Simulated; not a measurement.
Entries from a set of simulations; values are calculated unless marked as measured.

### A ladder of settings on Pd-Cu cluster of 147 atoms, built as a cuboctahedron and then minimised (random alloy)

The cell holds 147 atoms: 91 Pd and 56 Cu. Its edges and angles: a = 21.670 Å, b = 21.670 Å, c = 21.670 Å, α = 90.0°, β = 90.0°, γ = 90.0°. It derives from Pd (fcc) and Cu. truncated octahedron of 147 atoms at a = 3.89 A, 10 A of vacuum, 56 atoms Cu at random; minimised with a classical potential. Vacuum lies along a, b and c.

```
method                      : Kohn-Sham DFT, PBE, PAW (set soft_2), plane waves (and 4 further levels or steps)
program                     : unnamed code
settings of one run         : cutoff 420 eV, 1×1×1 k-mesh, cold occupations, smearing width 0.15 eV
cost                        : 7 runs, 1.7 min in all on 1 × NVIDIA GB200 with 32 threads of Arm Neoverse V2, shared host (the runs of this entry)
notes                       : The program’s warnings: xc potential rough in thin density. At 147 atoms the run with support functions low takes roughly 1.7 times the time of plane waves (whose run also made extra analyses, so the like-for-like ratio is larger), in 28 SCF cycles against 19. The name gives the shape as built, which the classical minimisation can have changed. The host structure and its lattice constant were typed by rule, without a check against the phase diagram. Beside vacuum, support functions can miss their usual error bounds without a warning. The main run has no spin polarisation, so any moments at edges, vacancies or dangling bonds can’t form in it.
free energy per atom        : -6839.9249 eV/atom
r.m.s. force component      : 0.4479 eV/Å
wall time of the 7 DFT runs : 1.7 min
```

Tightening the reference moves its forces by 0.26 % with a cutoff of 500 eV, within the tolerance. Of the other numerical variants, support functions low (0.49 %) stays within 1 % of the reference. Among the changes of functional, dispersion, potentials or spin set against this reference, functional r2SCAN (500 eV) moves the forces most, by 146 meV/Å r.m.s. (33 %).

[Logs are printed without paths, hosts, clocks, repeated set-up lines and the standing remarks that a program may print on its own settings, such as how far it seeks lower states.]

[Hosts, paths, dates, database ids (printed as entryN), source tags and the programs' standing remarks are cut or masked in the printed files.]
